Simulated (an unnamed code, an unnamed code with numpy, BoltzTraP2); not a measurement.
# CsTlF2 (invented, alpha-NaFeO2 type): band edges, effective masses and transport, part 4 of 4

Wanted: the gap, valleys, effective masses and constant-relaxation-time transport of CsTlF2 (invented, alpha-NaFeO2 type).

unnamed code; DFT PBE, scalar-relativistic, plane waves, PAW.

So far, hole density-of-states mass at 300 K (m_e): step 9 (transport from the interpolated bands) 10.4.

**10. BoltzTraP2**

BoltzTraP2 reads the same dense bands, as an independent check.

This step: DFT PBE, scalar-relativistic, plane waves, PAW; rigid bands, constant relaxation time (BoltzTraP2 26.3.1).

Started as:

```sh
> btp2 -vv -n 2 interpolate -m 8 -e -0.14 -E 0.14 boltztrap.boltztrap
> btp2 -vv -n 2 integrate interpolation.bt2 250:800:250
```

Numbers of over 12 decimals in the logs are rounded to 6 here.

The log of the run:

```text
[... loader messages cut ...]
INFO    │ successfully loaded a VASP calculation
INFO    │ Fermi energy: 0.201119
INFO    │ Number of independent second-order linear response tensors: 2
INFO    │ Nvalence (before BANDANA) = 36.0
INFO    │ BANDANA output
INFO    │ 12 0.061525 0.083933 True
INFO    │ 13 0.069907 0.084277 True
INFO    │ 14 0.073237 0.086760 True
INFO    │ 15 0.083923 0.094678 True
INFO    │ 16 0.085126 0.096633 True
INFO    │ 17 0.105083 0.134732 True
INFO    │ 18 0.267505 0.324232 True
INFO    │ 19 0.313432 0.373176 True
INFO    │ 20 0.335804 0.432238 True
INFO    │ Nvalence (after BANDANA chops off low and high lying bands) = 12.0
INFO    │ there are 580 irreducible k points in the input
INFO    │ 4640 irreducible k points have been requested
INFO    │ 12 unique rotations
INFO    │ 55680 total k points in the sphere
INFO    │ 4848 irreducible k points have been generated
INFO    │ the interpolation took 1.61 s
INFO    │ about to save the results to <dir>
INFO    │ saving the results took 0.198 s
INFO    │ successfully loaded a BT2 calculation
INFO    │ Fermi energy: 0.201119
INFO    │ sucessfully loaded interpolation.bt2
INFO    │ rebuilding the bands took 1.34 s
INFO    │ computing the DOS took 1.11 s
INFO    │ smoothing the DOS took 0.000577 s
INFO    │ Temperatures: [250. 500. 750.]
INFO    │ Fermi level from DFT: 0.201119
INFO    │ Refined Fermi level: 0.201195
INFO    │ Intrinsic chemical potential for each T: [0.20119547 0.20119547 0.20119547]
INFO    │ Chemical potentials: [0.08349832 0.08389394 0.08428956 0.08468518 0.0850808  0.08547642
INFO    │  ...
INFO    │ computing the FD moments took 0.24 s
INFO    │ trace output file: interpolation.trace
INFO    │ conductivity/seebeck output file: interpolation.condtens
INFO    │ Hall coefficient output file: interpolation.halltens
INFO    │ JSON output file: interpolation.btj
```

It took 7.5 s on 2 threads of Arm Neoverse V2, shared host; peak memory 0.91 GiB.

Resolved: 1.6 or more steps of the interpolation mesh to the thermal or Fermi wavevector, and some 400 points in the thermal shell; interpolated between the rows of .condtens and .halltens to the stated doping; y agrees with x. Transport, by row:

```
T (K)  doping (cm^-3, + holes)  mu - E_VBM (eV)  S x (uV/K)  S z (uV/K)  sigma/tau x (1/(Ω m s))  sigma/tau z (1/(Ω m s))  kappa_e/tau x (W/(m K s))  kappa_e/tau z (W/(m K s))  R_H xyz, B along z (cm³/C)  resolved by the mesh
  250                 -1.00e21            4.059         -39       -28.4                  4.64e19                  4.36e19                    2.77e14                    2.63e14                    -0.00593                   yes
  250                 -3.00e20            3.909       -52.3       -38.8                  1.39e19                  1.80e19                    9.47e13                    1.17e14                     -0.0206                   yes
  250                 -1.00e20             3.77         -56       -54.8                  4.95e18                  7.04e18                    2.86e13                    4.11e13                     -0.0619                   yes
  250                 -3.00e19             3.68      -114.1      -112.4                  1.50e18                  2.23e18                    8.02e12                    1.17e13                      -0.208                   yes
  250                 -1.00e19            3.634      -187.1      -185.3                  5.04e17                  7.54e17                    2.54e12                    3.76e12                      -0.629                    no
  250                 -1.00e18            3.574      -372.3      -370.3                  5.12e16                  7.71e16                    2.46e11                    3.66e11                       -6.27                   yes
  250                  1.00e18           0.1389       754.3       735.3                  1.10e16                  4.94e15                    3.85e10                    1.40e10                         4.5                   yes
  250                  1.00e19           0.0892       556.1         537                  1.09e17                  4.93e16                    3.86e11                    1.40e11                       0.449                   yes
  250                  3.00e19           0.0653       461.6       442.5                  3.28e17                  1.47e17                    1.16e12                    4.20e11                       0.149                   yes
  250                  1.00e20           0.0386       358.6       339.2                  1.09e18                  4.86e17                    3.84e12                    1.39e12                      0.0443                   yes
  250                  3.00e20           0.0127       265.9       245.9                  3.21e18                  1.42e18                    1.14e13                    4.12e12                      0.0143                   yes
  250                  1.00e21          -0.0207       167.6       145.8                  1.02e19                  4.25e18                    3.73e13                    1.31e13                      0.0038                   yes
  500                 -1.00e21             4.05       -74.2       -54.3                  4.59e19                  4.26e19                    5.41e14                    4.89e14                    -0.00593                   yes
  500                 -3.00e20            3.888      -101.2       -77.7                  1.40e19                  1.74e19                    1.98e14                    2.20e14                     -0.0204                   yes
  500                 -1.00e20            3.757      -118.9      -109.1                  4.85e18                  6.81e18                    6.30e13                    7.83e13                     -0.0621                   yes
  500                 -3.00e19            3.658      -191.3      -184.9                  1.49e18                  2.16e18                    1.66e13                    2.19e13                      -0.208                   yes
  500                 -1.00e19            3.595      -276.1      -270.5                  4.98e17                  7.29e17                    5.28e12                    7.09e12                      -0.625                   yes
  500                 -1.00e18            3.488      -469.6      -464.3                  5.00e16                  7.35e16                    5.16e11                    6.99e11                       -6.25                   yes
  500                  1.00e18            0.322       811.4       788.8                  8.64e15                  3.27e15                    4.35e10                    1.39e10                        3.02                   yes
  500                  1.00e19           0.2227         613       590.4                  8.64e16                  3.27e16                    4.36e11                    1.39e11                       0.301                   yes
  500                  3.00e19           0.1752       518.3       495.8                  2.59e17                  9.78e16                    1.31e12                    4.18e11                         0.1                   yes
  500                  1.00e20           0.1227       414.6         392                  8.59e17                  3.24e17                    4.35e12                    1.39e12                      0.0296                   yes
  500                  3.00e20           0.0735       319.9       297.2                  2.55e18                  9.50e17                    1.30e13                    4.18e12                     0.00952                   yes
  500                  1.00e21           0.0154         216         193                  8.18e18                  2.94e18                    4.34e13                    1.39e13                     0.00247                   yes
  750                 -1.00e21            4.035        -105       -76.5                  4.52e19                  4.08e19                    7.87e14                    6.56e14                    -0.00593                   yes
  750                 -3.00e20            3.861      -147.1      -114.8                  1.39e19                  1.63e19                    2.93e14                    2.92e14                     -0.0203                   yes
  750                 -1.00e20            3.729      -186.3      -162.3                  4.78e18                  6.32e18                    1.04e14                    1.10e14                     -0.0617                   yes
  750                 -3.00e19            3.618      -263.5      -244.6                  1.46e18                  2.01e18                    2.97e13                    3.26e13                      -0.207                   yes
  750                 -1.00e19            3.536      -350.1      -332.8                  4.88e17                  6.82e17                    9.65e12                    1.08e13                      -0.621                   yes
  750                 -1.00e18            3.382      -544.7      -528.1                  4.90e16                  6.87e16                    9.51e11                    1.07e12                       -6.22                   yes
  750                  1.00e18           0.5158       834.5       816.7                  7.25e15                  2.49e15                    4.44e10                    1.54e10                        1.79                   yes
  750                  1.00e19           0.3669         636       618.3                  7.25e16                  2.49e16                    4.44e11                    1.54e11                       0.178                   yes
  750                  3.00e19           0.2958       541.3       523.6                  2.17e17                  7.45e16                    1.33e12                    4.62e11                      0.0592                   yes
  750                  1.00e20           0.2173       437.5       419.8                  7.22e17                  2.47e17                    4.44e12                    1.54e12                      0.0174                   yes
  750                  3.00e20           0.1445       342.5       324.9                  2.15e18                  7.30e17                    1.33e13                    4.64e12                     0.00547                   yes
  750                  1.00e21           0.0603       237.5       220.4                  6.93e18                  2.30e18                    4.45e13                    1.56e13                     0.00128                   yes
```

**11. Transport again, with the gap or the interpolation changed**

Another number of star functions tests whether the interpolation has settled.

This step: DFT PBE, scalar-relativistic, plane waves, PAW (unnamed code with numpy post-processing).

Mean of the diagonal. Table of Seebeck coefficient by n-type doping:

```
n-type doping (cm^-3)  300 K (μV/K)  600 K (μV/K)  900 K (μV/K)
               1.0e17          -594          -695          -777
               1.0e18          -397          -497          -579
               3.0e18          -304          -403          -485
               1.0e19          -208          -302          -384
               3.0e19          -130          -216          -295
               1.0e20         -66.6          -141          -212
               3.0e20         -57.6          -111          -160
               1.0e21         -42.1         -79.2          -110
```

Mean of the diagonal. Seebeck coefficient against p-type doping:

```
p-type doping (cm^-3)  300 K (μV/K)  600 K (μV/K)  900 K (μV/K)
               1.0e17           964          1014          1036
               1.0e18           765           816           838
               3.0e18           671           721           743
               1.0e19           567           617           640
               3.0e19           472           523           545
               1.0e20           369           419           441
               3.0e20           275           324           346
               1.0e21           174           220           241
```

Settings: bands on 18×18×18 points, 1314 star functions (2 a point), sums on 90×90×90; no shift of the gap.

For p-type 1e18 cm⁻³ at 900 K the Seebeck coefficient goes from 838 to 838 µV/K.

**12. Results**

| Quantity | Value |
| --- | --- |
| gap | 3.611 eV, indirect |
| valence-band maximum | k = (-0.79, -0.5, -0.21) |
| conduction-band minimum | T |
| electron masses (mₑ) | 0.357, 0.526, 0.526 |
| hole masses (mₑ) | 1.5, 1.97, 4.4 |
| hole valleys | 6 |
| Seebeck coefficient at 300 K, n-type 1e19 cm⁻³ (x, y, z) | -208, -208, -207 µV/K |
| Seebeck coefficient at 300 K, p-type 1e19 cm⁻³ (x, y, z) | 574, 574, 553 µV/K |

CsTlF2 (invented, alpha-NaFeO2 type) has an indirect gap of 3.61 eV at this level, from k = (-0.79, -0.5, -0.21) to T, with conductivity masses of 0.45 mₑ (from the curvature) for electrons and 2.1 mₑ for holes. At 1e20 cm⁻³ and 300 K the power factor over τ is larger for holes, by a factor of 4.7; equal relaxation times are assumed, which favours heavy bands. Between 1e17 and 1e18 cm⁻³ the Seebeck coefficient of holes falls by 198 µV/K, the (k/e) ln 10 = 198 µV/K a decade of a non-degenerate gas. At 300 K and 1e18 cm⁻³ the holes give a Lorenz number of 1.24e-8 V²/K², against 1.86e-8 for one parabolic band: bands that are flat along one direction or narrow against kT pull it down (1.49e-8 in two dimensions). Semilocal functionals usually give gaps that are too small, and light masses that are too light along with them. Spin–orbit coupling is left out, which can shift and split bands of the heavier elements. The structure was built on a prototype and is not known to exist; its stability against other structures was not tested. A zone-centre mode is imaginary: this structure is unstable and would distort. Heavy hole masses rest on level differences of a few meV, which the changing plane-wave count disturbs at this cutoff; they can be off by a quarter.

[Launcher and loader lines and one remark on files are left out of these logs.]

[Logs are printed without paths, hosts, clocks, repeated set-up lines and the standing remarks that a program may print on its own settings, such as how far it seeks lower states.]

[Hosts, paths, dates, database ids (printed as entryN), source tags and the programs' standing remarks are cut or masked in the printed files.]
